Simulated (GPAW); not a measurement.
**STM contrast on Hf2COS MXene monolayer**

The cell holds 5 atoms: 1 S, 2 Hf, 1 C and 1 O. Its edges and angles: a = 3.343 Å, b = 3.343 Å, c = 19.211 Å, α = 90.0°, β = 90.0°, γ = 120.0°. Vacuum lies along c.

```
method                              : GPAW, PAW setups; slab in vacuum (and 1 further level or step)
program                             : GPAW 26.7.0
settings of one run                 : mode pw, cutoff 500 eV, PBE, k mesh (12, 12), fermi-dirac smearing, smearing width 0.05 eV, nbands 160, dipole on, probe 4.8 Å, height 3.5 Å, vac 7 Å, STM (-2, -1, 1.5) V
cost                                : 2 runs, 11 min in all on 1 thread of INTEL XEON PLATINUM 8581C at 2.10GHz (Emerald Rapids), shared host (the runs of this entry)
notes                               : The images are of Tersoff-Hamann type: an s-wave tip, no tip-sample forces, heights closer than in a microscope. The relaxation of atoms and cell ran in a fully periodic cell without the dipole layer, so the atoms of this polar layer felt a small spurious field. The layer’s cell and atoms come from the relaxation; spin-orbit coupling and temperature are left out.
work function, upper and lower face : 4.653 and 6.029 eV
dipole along the normal             : 0.0735 e Å
corrugation at -2 V                 : 0.164 Å
corrugation at -1 V                 : 0.139 Å as printed, 0.089 Å or less without short-wave noise
corrugation at 1.5 V                : 0.113 Å as printed, 0.071 Å or less without short-wave noise
```

At -1 V and 1.5 V GPAW's map carries short-wave noise, which can't be real at this height: without waves under 1.5 Å it spans 0.089 Å against 0.14 Å printed and 0.071 Å against 0.11 Å printed. The reading below uses the filtered value, which may still be too high. The corrugation at constant current is largest at -2 V, where the tip height varies by 0.16 Å over the cell. Negative sample bias images filled states, positive bias empty ones.

[Logs are printed without paths, hosts, clocks, repeated set-up lines and the standing remarks that a program may print on its own settings, such as how far it seeks lower states.]

[Hosts, paths, dates, database ids (printed as entryN), source tags and the programs' standing remarks are cut or masked in the printed files.]
